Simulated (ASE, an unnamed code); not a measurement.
**How settings change the result for coherent Mg-rich inclusion in Li2O (96 atoms)**

One fixed geometry of coherent Mg-rich inclusion in Li2O (96 atoms) is solved on a ladder of settings. A setting counts as converged where the r.m.s. difference of forces stays under 1 % of the r.m.s. force.

Calculated with the unnamed code; Kohn-Sham DFT, PBE, PAW (set soft_2), plane waves.

## (1) Set-up

The cell holds 96 atoms: 32 O, 56 Li and 8 Mg. Its edges and angles: a = 9.220 Å, b = 9.220 Å, c = 9.220 Å, α = 90.0°, β = 90.0°, γ = 90.0°. It derives from Li2O (fluorite-type) and Mg2O, repeated 2×2×2. Antifluorite-type Li2O (a = 4.61 Å), 2 x 2 x 2 conventional cells, Li replaced by Mg within 3.22 Å of the centre; not relaxed, displaced by a Gaussian of 0.02 Å. Nearest the centre at fractional (0.515, 0.517, 0.522): O85 at 0.31 Å, Mg86 at 1.69 Å, Mg42 at 1.86 Å, Mg69 at 1.90 Å, Mg84 at 1.98 Å, Mg23 at 2.05 Å, Mg32 at 2.13 Å, Mg53 at 2.15 Å.

## (2) Plane-wave single point

The first run fixes the reference, at a cutoff of 420 eV.

Input file input.yaml:

```yaml
crystal:
  lattice:
    - [9.22, 0.0, 0.0]
    - [0.0, 9.22, 0.0]
    - [0.0, 0.0, 9.22]
  atoms:
    - { symbol: O, position: [0.00245, 0.00192, 0.99814] }
    - { symbol: Li, position: [0.12279, 0.1276, 0.12028] }
    - { symbol: Mg, position: [0.37513, 0.37258, 0.37913] }
    - { symbol: O, position: [0.00398, 0.25027, 0.25266] }
    - { symbol: Li, position: [0.12463, 0.37706, 0.37528] }
    - { symbol: Li, position: [0.37562, 0.12573, 0.12306] }
    - { symbol: O, position: [0.24865, 0.00201, 0.24966] }
    - { symbol: Li, position: [0.37776, 0.12744, 0.37536] }
    - { symbol: Li, position: [0.12838, 0.37878, 0.12462] }
    - { symbol: O, position: [0.25076, 0.24697, 0.00125] }
    - { symbol: Li, position: [0.37365, 0.37917, 0.11773] }
    - { symbol: Li, position: [0.12827, 0.13083, 0.37431] }
    - { symbol: O, position: [0.9993, 0.99445, 0.50053] }
    - { symbol: Li, position: [0.12799, 0.12573, 0.62455] }
    - { symbol: Li, position: [0.37748, 0.37284, 0.87015] }
    - { symbol: O, position: [0.00017, 0.25105, 0.74988] }
    - { symbol: Li, position: [0.12526, 0.37155, 0.87556] }
    - { symbol: Li, position: [0.37009, 0.1237, 0.62196] }
    - { symbol: O, position: [0.25061, 0.00185, 0.75072] }
    - { symbol: Li, position: [0.37373, 0.12015, 0.87195] }
    - { symbol: Li, position: [0.12269, 0.37807, 0.62314] }
    - { symbol: O, position: [0.25194, 0.24922, 0.50049] }
    - { symbol: Mg, position: [0.3772, 0.37705, 0.62769] }
    - { symbol: Li, position: [0.12236, 0.12769, 0.87289] }
    - { symbol: O, position: [0.9998, 0.49882, 0.00048] }
    - { symbol: Li, position: [0.12281, 0.62414, 0.12282] }
    - { symbol: Li, position: [0.37357, 0.87606, 0.37461] }
    - { symbol: O, position: [0.99726, 0.74934, 0.25019] }
    - { symbol: Li, position: [0.12576, 0.87805, 0.37275] }
    - { symbol: Li, position: [0.3694, 0.62393, 0.12318] }
    - { symbol: O, position: [0.25097, 0.49684, 0.25671] }
    - { symbol: Mg, position: [0.37394, 0.62826, 0.37595] }
    - { symbol: Li, position: [0.12579, 0.87433, 0.12231] }
    - { symbol: O, position: [0.25242, 0.75193, 0.99882] }
    - { symbol: Li, position: [0.37536, 0.8748, 0.12449] }
    - { symbol: Li, position: [0.12537, 0.62517, 0.37393] }
    - { symbol: O, position: [0.99882, 0.50541, 0.49826] }
    - { symbol: Li, position: [0.12038, 0.62514, 0.62689] }
    - { symbol: Li, position: [0.37608, 0.8753, 0.87316] }
    - { symbol: O, position: [0.00086, 0.74966, 0.74986] }
    - { symbol: Li, position: [0.12516, 0.87735, 0.87457] }
    - { symbol: Mg, position: [0.37641, 0.62451, 0.62189] }
    - { symbol: O, position: [0.24663, 0.49853, 0.74997] }
    - { symbol: Li, position: [0.37446, 0.62451, 0.87722] }
    - { symbol: Li, position: [0.12465, 0.87526, 0.6281] }
    - { symbol: O, position: [0.25349, 0.75324, 0.5015] }
    - { symbol: Li, position: [0.37812, 0.87634, 0.62349] }
    - { symbol: Li, position: [0.12207, 0.62978, 0.87637] }
    - { symbol: O, position: [0.49652, 0.99757, 0.99829] }
    - { symbol: Li, position: [0.62186, 0.12492, 0.129] }
    - { symbol: Li, position: [0.87025, 0.37702, 0.37256] }
    - { symbol: O, position: [0.50083, 0.24895, 0.2445] }
    - { symbol: Mg, position: [0.62317, 0.37177, 0.37461] }
    - { symbol: Li, position: [0.87549, 0.12397, 0.12169] }
    - { symbol: O, position: [0.74692, 0.99885, 0.25021] }
    - { symbol: Li, position: [0.87382, 0.12816, 0.375] }
    - { symbol: Li, position: [0.62505, 0.37512, 0.12432] }
    - { symbol: O, position: [0.74857, 0.24968, 0.99439] }
    - { symbol: Li, position: [0.87622, 0.37706, 0.12414] }
    - { symbol: Li, position: [0.62301, 0.12714, 0.37604] }
    - { symbol: O, position: [0.50098, 0.0028, 0.5028] }
    - { symbol: Li, position: [0.6256, 0.12234, 0.62577] }
    - { symbol: Li, position: [0.87404, 0.37639, 0.87335] }
    - { symbol: O, position: [0.49997, 0.24748, 0.7512] }
    - { symbol: Li, position: [0.62212, 0.37329, 0.87758] }
    - { symbol: Li, position: [0.87496, 0.12564, 0.62334] }
    - { symbol: O, position: [0.75121, 0.00036, 0.74828] }
    - { symbol: Li, position: [0.87459, 0.12573, 0.87649] }
    - { symbol: Mg, position: [0.62264, 0.37646, 0.62771] }
    - { symbol: O, position: [0.75017, 0.25058, 0.50235] }
    - { symbol: Li, position: [0.87523, 0.37516, 0.62698] }
    - { symbol: Li, position: [0.62462, 0.12642, 0.87448] }
    - { symbol: O, position: [0.5011, 0.4981, 0.00155] }
    - { symbol: Li, position: [0.62412, 0.62295, 0.1266] }
    - { symbol: Li, position: [0.87433, 0.87745, 0.3715] }
    - { symbol: O, position: [0.50216, 0.75009, 0.24914] }
    - { symbol: Li, position: [0.62223, 0.87526, 0.37756] }
    - { symbol: Li, position: [0.87757, 0.6208, 0.12488] }
    [... 12 atom lines left out ...]
    - { symbol: O, position: [0.75072, 0.50238, 0.74852] }
    - { symbol: Li, position: [0.8766, 0.62348, 0.87956] }
    - { symbol: Li, position: [0.62143, 0.87022, 0.62714] }
    - { symbol: O, position: [0.75053, 0.75157, 0.49964] }
    - { symbol: Li, position: [0.87411, 0.87844, 0.62374] }
    - { symbol: Li, position: [0.62361, 0.62112, 0.87817] }
kpoints:
  mp_grid: { grid: [2, 2, 2] }
hamiltonian:
  xc: pbe
scf:
  occupations: { method: fermi_dirac, width: 0.025 }
output:
  forces: true
  stress: true
  populations: true
  dos:
    method: { smearing: { sigma: 0.15 } }
    de: 0.1
    projected:
      site_lists:
        Li: [Li]
        Mg: [Mg]
        O: [O]
        inclusion: [2, 22, 31, 41, 52, 68, 83, 85]
  eigenvalues: true
  write_density: true
  write_potential: true
  volumetric_format: npy
  elf: true
```

On the command line:

```console
$ dft run input.yaml --threads 4 --pin off --max-ram 8192MiB --backend cpu --events-out ev --progress --plain --runs-dir out
```

Numbers of over 12 decimals in the logs are rounded to 6 here.

Output:

```text
Engine: dft, aarch64-unknown-linux-gnu
Pseudopotentials: kind: paw
Pseudopotential: O, paw, valence charge 6, recommended cutoff 420 eV (normal), O.paw
Pseudopotential: Li, paw, valence charge 3, recommended cutoff 420 eV (normal), Li.paw
Pseudopotential: Mg, paw, valence charge 10, recommended cutoff 420 eV (normal), Mg.paw
Functional definition: PBE
  parameter kappa = 0.804
  parameter beta = 0.066725
  exchange = pbe_x(kappa = kappa, mu = beta*pi^2/3)
  correlation = pbe_c(beta = beta)
Crystal: 96 atoms, lattice volume = 783.777 Å³
Basis set: ecut = 420 eV, 15419 PW (Γ), exchange–correlation on 128×128×128 points (8 copies of the dense FFT grid, shifted against one another)
Bands: 316, of which v1, the nominal top of the filled ones, is band 220 counted from 1 (219 counted from 0)
Symmetry: 1 space group operations
Space group: P1 (ITA 1), of the structure as read, at distance tolerance 9.2e-5 Å
k-points: 8
Non-local potential: O, projectors of the file, l = 0: 2, l = 1: 2, l = 2: 1
Non-local potential: Li, projectors of the file, l = 0: 3, l = 1: 2, l = 2: 1
Non-local potential: Mg, projectors of the file, l = 0: 3, l = 1: 2, l = 2: 1
PAW form: soft (Blöchl's): semilocal exchange-correlation on the pseudo side does not see the compensation charge
PAW one-centre angular grid: O, 110 points (default); XC on 64 Gauss nodes
PAW one-centre angular grid: Li, 110 points (default); XC on 64 Gauss nodes
PAW one-centre angular grid: Mg, 110 points (default); XC on 64 Gauss nodes
Initial density: superposition of atomic densities (neutral atoms: chi_scale 0, normalization atom), corrected by the library's trained network
Initial wavefunctions: pseudopotential atomic-orbital guess
Functional: x = pbe(κ = 0.804, μ = 0.219515), c = pbe(β = 0.066725)
SCF iter   1: F=—  HF=-45079.402669 eV  |F-HF|=—  |Δ(HF+E_count)|=         —  Δρ=9.30e-3  dr2=1.71e0  ethr=1.77e-3  ⟨swp⟩=5.9  Hψ=11098  notcnv=0  defer=483
preconditioner: auto → Kerker (q_TF=auto, 2.478 Å⁻¹)  [metal: Δε(μ)=0.042 eV  Ē_g=14.955 eV  σ=0.025 eV  W_gap=0.37  n_scr=202 (ndim 8)  ℏωp=21.5 eV  f_vac=0.000  D(μ)=10.23/eV (n_scr^D=56)]
SCF iter   2: F=—  HF=-45079.191724 eV  |F-HF|=—  |Δ(HF+E_count)|=   2.11e-1  Δρ=5.20e-3  dr2=9.00e-1  ethr=3.88e-4  ⟨swp⟩=2.0  Hψ=4030  notcnv=0  defer=640
SCF iter   3: F=—  HF=-45079.067433 eV  |F-HF|=—  |Δ(HF+E_count)|=   1.24e-1  Δρ=2.98e-3  dr2=3.32e-1  ethr=2.05e-4  ⟨swp⟩=2.0  Hψ=1956  notcnv=0  defer=685
SCF iter   4: F=—  HF=-45079.013663 eV  |F-HF|=—  |Δ(HF+E_count)|=   5.38e-2  Δρ=1.62e-3  dr2=8.59e-2  ethr=7.55e-5  ⟨swp⟩=2.4  Hψ=3398  notcnv=0  defer=681
SCF iter   5: F=—  HF=-45079.004122 eV  |F-HF|=—  |Δ(HF+E_count)|=   9.54e-3  Δρ=1.12e-3  dr2=8.01e-2  ethr=1.95e-5  ⟨swp⟩=2.1  Hψ=2574  notcnv=0  defer=675
SCF iter   6: F=—  HF=-45078.988904 eV  |F-HF|=—  |Δ(HF+E_count)|=   1.52e-2  Δρ=9.09e-4  dr2=1.13e-2  ethr=1.82e-5  ⟨swp⟩=2.1  Hψ=3003  notcnv=0  defer=675
SCF iter   7: F=—  HF=-45078.986362 eV  |F-HF|=—  |Δ(HF+E_count)|=   2.54e-3  Δρ=3.40e-4  dr2=2.94e-3  ethr=2.56e-6  ⟨swp⟩=2.0  Hψ=2929  notcnv=0  defer=675
SCF iter   8: F=—  HF=-45078.985811 eV  |F-HF|=—  |Δ(HF+E_count)|=   5.50e-4  Δρ=1.80e-4  dr2=7.78e-4  ethr=6.69e-7  ⟨swp⟩=2.0  Hψ=2658  notcnv=0  defer=675
SCF iter   9: F=—  HF=-45078.985694 eV  |F-HF|=—  |Δ(HF+E_count)|=   1.17e-4  Δρ=8.17e-5  dr2=1.20e-4  ethr=1.77e-7  ⟨swp⟩=2.0  Hψ=2906  notcnv=0  defer=675
SCF iter  10: F=—  HF=-45078.985667 eV  |F-HF|=—  |Δ(HF+E_count)|=   2.79e-5  Δρ=4.28e-5  dr2=3.57e-5  ethr=2.72e-8  ⟨swp⟩=2.0  Hψ=2906  notcnv=0  defer=675
SCF iter  11: F=—  HF=-45078.985526 eV  |F-HF|=—  |Δ(HF+E_count)|=   1.41e-4  Δρ=2.05e-5  dr2=1.09e-5  ethr=8.12e-9  ⟨swp⟩=2.2  Hψ=3264  notcnv=0  defer=675
SCF iter  12: F=—  HF=-45078.985525 eV  |F-HF|=—  |Δ(HF+E_count)|=   1.46e-6  Δρ=2.00e-5  dr2=3.74e-6  ethr=2.47e-9  ⟨swp⟩=2.0  Hψ=2918  notcnv=0  defer=675
SCF iter  13: F=—  HF=-45078.985524 eV  |F-HF|=—  |Δ(HF+E_count)|=   8.43e-7  Δρ=6.95e-6  dr2=9.86e-7  ethr=8.50e-10  ⟨swp⟩=2.0  Hψ=2912  notcnv=0  defer=675
SCF iter  14: F=—  HF=-45078.985524 eV  |F-HF|=—  |Δ(HF+E_count)|=   2.10e-7  Δρ=3.57e-6  dr2=3.00e-7  ethr=2.24e-10  ⟨swp⟩=2.0  Hψ=2913  notcnv=0  defer=675
SCF iter  15: F=-45078.985523 eV  HF=-45078.985523 eV  |F-HF|=4.63e-8  |Δ(HF+E_count)|=   5.99e-8  Δρ=1.87e-6  dr2=5.61e-8  ethr=2.27e-11  ⟨swp⟩=19.5  Hψ=21804  notcnv=0
SCF 1 converged in 15 iterations: F = -45078.985523 eV  dr2 = 5.61e-8
  greatest PAW one-centre occupation: 1.000 electrons in one spin orbital (limit 2), on the Mg atom at site 22 (counted from 0), in its partial waves of l = 1
SCF converged after 15 iterations
Free energy (F): -45078.985523 eV
Harris-Foulkes:  -45078.985523 eV  (|F-HF|=4.63e-8)
Internal energy: -45078.940739 eV  (E = F + TS)
E sigma→0 (E₀):  -45078.963131 eV
Entropy (-TS):   -0.044784 eV (-0.467 meV/atom)
Fermi energy:    9.108774 eV
--- Per-component energies (eV) ---
  E_band       = -7325.746649
  E_kinetic    = 7630.539090
  E_local      = -34371.571207  (includes V_loc(G=0)·N_el)
  E_nonlocal   = 453.127423
  E_hartree    = 12613.109649
  E_xc         = -3291.606410
  E_vxc        = -4216.751452  (∫ρ·V_xc dr)
  E_paw        = -8565.077182  (= ΣΔE_a)
  E_vpaw       = -2047.392285  (= ΣTr[D̂ρ^β])
  E_aug_tail   = 0.082304  (compensation charges beyond the density's cutoff)
  E_ewald      = -19547.544406
  E_smearing   = -0.044784  (= −TS)
  E_closure    = -0.000000  (closes the sum)
  Σ components = -45078.985523   (vs F -45078.985523, Δ=0.00e0)
--- Forces (eV/Å), atoms counted from 1 ---
  atom   1  O     -0.29343631    -0.09772310     0.07486701
  atom   2  Li     0.18758818    -0.09516715     0.24197755
  atom   3  Mg    -1.30417098    -1.18040313    -2.00518210
  atom   4  O     -0.33201009     0.15980952    -0.23012599
  atom   5  Li    -0.91002338     0.25819451     0.29851021
  atom   6  Li    -0.24408712    -0.15348122    -0.11822350
  atom   7  O      0.18331865    -0.06691331     0.05326171
  atom   8  Li     0.24114501    -1.03393874     0.17019783
  atom   9  Li    -0.22207447    -0.35634092    -0.01264748
  atom  10  O     -0.06753102     0.36353577    -0.27637774
  atom  11  Li     0.39197320    -0.03084830    -0.32680523
  atom  12  Li    -0.25137282    -0.41216187    -0.15695470
  atom  13  O      0.08851922     0.51456801    -0.05933975
  atom  14  Li    -0.36496768    -0.18293770     0.06635324
[...]
atom  95  Li     0.13899451    -0.01813541     0.01833603
  atom  96  Li    -0.24884745    -0.19629048     0.51757868
  max |Σ_I F_I| component: 6.37e-6 eV/Å
--- Stress (GPa, compression-positive) ---
       13.487386      -0.027245      -0.018730
       -0.027245      13.296401      -0.047356
       -0.018731      -0.047357      13.253239
  P = ⅓ Tr σ = 13.3457 GPa (133.457 kbar)
--- Band table (eV; the first three rows and the last of 8) ---
  k-point 0: bands = ["-68.6513", "-68.6308", "-68.6272", "-68.5967", [... 300 levels ...], "17.0049", "17.0206", "17.0392", "17.0623", "17.1030", "17.1241", "17.1606", "17.1815", "17.1869", "17.2650", "17.3160", "17.3437"]
[...]
--- Löwdin populations: 96 sites ---
  site symbol       q [e]
     0      O      7.2859
     1     Li      2.2822
     2     Mg      8.5843
[...]
95     Li      2.3306
  spilling = 0.019742 (of n_electrons = 440.000000)
```

Run time: 85 s. Hardware: 4 threads of Arm Neoverse V2, shared host; peak memory 5.2 GiB; 5.6 min of CPU time.

Reading the cycles: dr2 is the Hartree energy of the density residual (eV), the measure of convergence; HF is the Harris–Foulkes estimate of the energy, which meets the free energy F at convergence.

The run gave:

```
free energy                             : -45078.9855 eV
free energy per atom                    : -469.5728 eV/atom
SCF cycles                              : 15
pressure                                : 13.35 GPa
r.m.s. force component                  : 0.6053 eV/Å
longest force                           : 3.276 eV/Å
Fermi energy                            : 9.109 eV
levels partly filled by over 2 per cent : 11
spilling of the projection              : 0.01974
```

The r.m.s. force component of 0.61 eV/Å and the pressure of 13 GPa set the scale for the differences below.

## (3) Support functions low

The cell is solved in localised support functions. The level low gives here a grid of 54×54×54 points and a radius of 3.24 Å.

This step: Kohn-Sham DFT, PBE, PAW (set soft_2), localised support functions (low) (unnamed code).

input.yaml, the sections that differ from step 2:

```yaml
scf:
  occupations: { method: fermi_dirac, width: 0.025 }
  eigensolver: { kind: { support_functions: { accuracy: low } } }
  max_iter: 150
output:
  forces: true
  stress: true
# crystal, kpoints, hamiltonian: as in step 2
```

Output:

```text
Warning: scf.eigensolver.kind.support_functions: disabling space-group detection — the functions' gradient is summed over unrotated k-points, so no spatial operation reduces the k-mesh or symmetrises the density; time reversal is kept, so that k and −k are solved as one point where they differ and the mesh holds both, and exact exchange and, on two spinor components, a DFT+U term hold to it where the run has them: [...]
settings of this run that can trade accuracy for cost: scf.eigensolver.kind.support_functions; scf.eigensolver.kind.support_functions.accuracy: low [...]
[...]
Crystal: 96 atoms, lattice volume = 783.777 Å³
Basis set: ecut = 420 eV, 15419 PW (Γ), exchange–correlation on 144×144×144 points (8 copies of the dense FFT grid, shifted against one another)
Bands: 264, of which v1, the nominal top of the filled ones, is band 220 counted from 1 (219 counted from 0)
Symmetry: 1 space group operations
k-points: 8
[...]
Eigensolver: Support functions (low, 54×54×54 points, laid for a spacing of at most 0.186952 Å, radius 3.243996 Å, 1 species' potentials softened for the grid, 3 wholly corrected for its errors in the mean over positions, 3 with the egg-box correction, energy correction by stochastic trace)
[...]
SCF iter   1: F=—  HF=-45070.215276 eV  |F-HF|=—  |Δ(HF+E_count)|=         —  Δρ=6.04e-2  dr2=3.37e1  ethr=1.00e-1
[...]
SCF iter  13: F=—  HF=-45079.232636 eV  |F-HF|=—  |Δ(HF+E_count)|=   2.64e-4  Δρ=3.46e-5  dr2=2.06e-5  ethr=1.81e-8  κ⁻¹=6.8e-5(r=7)
SCF iter  14: F=-45079.232860 eV  HF=-45079.232863 eV  |F-HF|=3.23e-6  |Δ(HF+E_count)|=   2.26e-4  Δρ=1.78e-5  dr2=5.54e-6  ethr=4.68e-9
SCF 1 converged in 14 iterations: F = -45079.237218 eV  dr2 = 5.54e-6
[...]
SCF converged after 14 iterations
Stability not checked: this state was not tested for a lower state beside it, because the mixer in use, unlike msr1, does not test its closes by its own steps (another_mixer; see scf.mixing.algorithm and scf.lower_state_search)
Free energy (F): -45079.237218 eV
[...]
Internal energy: -45079.192450 eV  (E = F + TS)
E sigma→0 (E₀):  -45079.214834 eV
Entropy (-TS):   -0.044768 eV (-0.466 meV/atom)
Fermi energy:    9.108460 eV
[...]
Σ components = -45079.237218   (vs F -45079.237218, Δ=0.00e0)
--- Forces (eV/Å), atoms counted from 1 ---
  atom   1  O     -0.29331364    -0.09769267     0.07462155
  atom   2  Li     0.18767439    -0.09504837     0.24228690
  atom   3  Mg    -1.30418708    -1.18020532    -2.00454028
  atom   4  O     -0.33168649     0.16004498    -0.23030371
[...]
atom  96  Li    -0.24889710    -0.19626701     0.51749238
  max |Σ_I F_I| component: 1.33e-3 eV/Å
--- Stress (GPa, compression-positive) ---
       13.458600      -0.027149      -0.018673
       -0.027149      13.267520      -0.047561
       -0.018674      -0.047561      13.224246
  P = ⅓ Tr σ = 13.3168 GPa (133.168 kbar)
--- Band table (eV; the first three rows and the last of 8) ---
[...]
guard bands above this table: 38 of the run's 264 bands (output.publish_guard_bands: true publishes all)
[...]
```

It took 2 min on 4 threads; peak memory 2.5 GiB; 7.1 min of CPU time.

The program notes that the band table was not solved further than the SCF left it and it switched symmetry off.

Keys that differ from the reference: support_functions.accuracy = "low" and scf.max_iter = 150.

Forces differ from the reference by 0.22 meV/Å r.m.s., 0.036 % of their size, well within a tolerance of 1 %; the energy by -2.6 meV/atom and the pressure by -0.029 GPa. It took 2 min and 14 cycles; the reference's time can't be set against it, since the two runs asked for unlike analyses.

(Part 1 of 3 ends here.)

[Logs are printed without paths, hosts, clocks, repeated set-up lines and the standing remarks that a program may print on its own settings, such as how far it seeks lower states.]

[Hosts, paths, dates, database ids (printed as entryN), source tags and the programs' standing remarks are cut or masked in the printed files.]
